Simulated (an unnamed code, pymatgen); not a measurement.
## Hf₂TlPt: calculated diffraction lines

Space group P4/mmm (no. 123), a = 4.4188 Å, c = 4.1149 Å.

```csv
site,atom,x,y,z
1d,Tl,1/2,1/2,1/2
1b,Pt,0,0,1/2
2f,Hf,0,1/2,0
```

A made-up structure: cell and coordinates come from a PBE relaxation of a made-up starting structure.

Give the powder pattern for neutrons of λ = 1.909 Å, 2θ from 10° to 85° (lines of intensity 0.1 or more; isotropic B of 0.82 Å² (Tl), 0.91 Å² (Pt) and 0.95 Å² (Hf)).

| 2θ (°) | d (Å) | I | hkl |
| --- | --- | --- | --- |
| 26.825 | 4.1149 | 0.5 | 001 |
| 35.574 | 3.1246 | 0.6 | 110 |
| 45.110 | 2.4885 | 100.0 | 111 |
| 51.191 | 2.2094 | 39.6 | 200 |
| 55.281 | 2.0575 | 17.2 | 002 |
| 58.727 | 1.9466 | 0.5 | 201 |
| 67.486 | 1.7184 | 0.4 | 112 |
| 75.318 | 1.5623 | 20.6 | 220 |
| 78.681 | 1.5057 | 38.5 | 202 |
| 81.614 | 1.4606 | 0.3 | 221 |

The strongest lines are 111 at 45.11°, 200 at 51.19° and 202 at 78.68°. Calculated with pymatgen: kinematic powder neutron diffraction, constant wavelength, bound coherent scattering lengths of natural elements, Lorentz factor 1/(sin² θ cos θ), nuclear scattering alone.

Intensity goes as |F|² × multiplicity × Lorentz factor, with F = Σ b exp(−B s²) × Σ exp 2πi(hx + ky + lz) over the elements, s = sin θ/λ (b in fm):

| hkl | s (Å⁻¹) | Tl: b·T × phase sum | Pt: b·T × phase sum | Hf: b·T × phase sum | abs F | m | L | I |
| --- | --- | --- | --- | --- | --- | --- | --- | --- |
| 111 | 0.201 | 8.49 × (-1.00) | 9.25 × (-1.00) | 7.41 × (-2.00) | 32.6 | 8 | 7.4 | 100.0 |
| 202 | 0.332 | 8.02 × (1.00) | 8.68 × (1.00) | 6.93 × (2.00) | 30.6 | 8 | 3.2 | 38.5 |
| 221 | 0.342 | 7.97 × (-1.00) | 8.63 × (-1.00) | 6.89 × (2.00) | 2.8 | 8 | 3.1 | 0.3 |

For 111, |F| is 100 % of what all atoms in phase would give; for 221 it is 9 %.

Measured cost of the runs behind these results (Hf2TlPt), all on 4 threads of Arm Neoverse V2, shared host:

| program | run | level | atoms | k-mesh | cutoff | wall time |
| --- | --- | --- | --- | --- | --- | --- |
| pymatgen | neutron powder pattern | – | – | – | – | 1.2 s |
| unnamed code | cell relaxation | PBE | 8 | 6×6×6 | 420 eV | 54 s |

[Logs are printed without paths, hosts, clocks, repeated set-up lines and the standing remarks that a program may print on its own settings, such as how far it seeks lower states.]

[A formula made up here can match a known compound.]
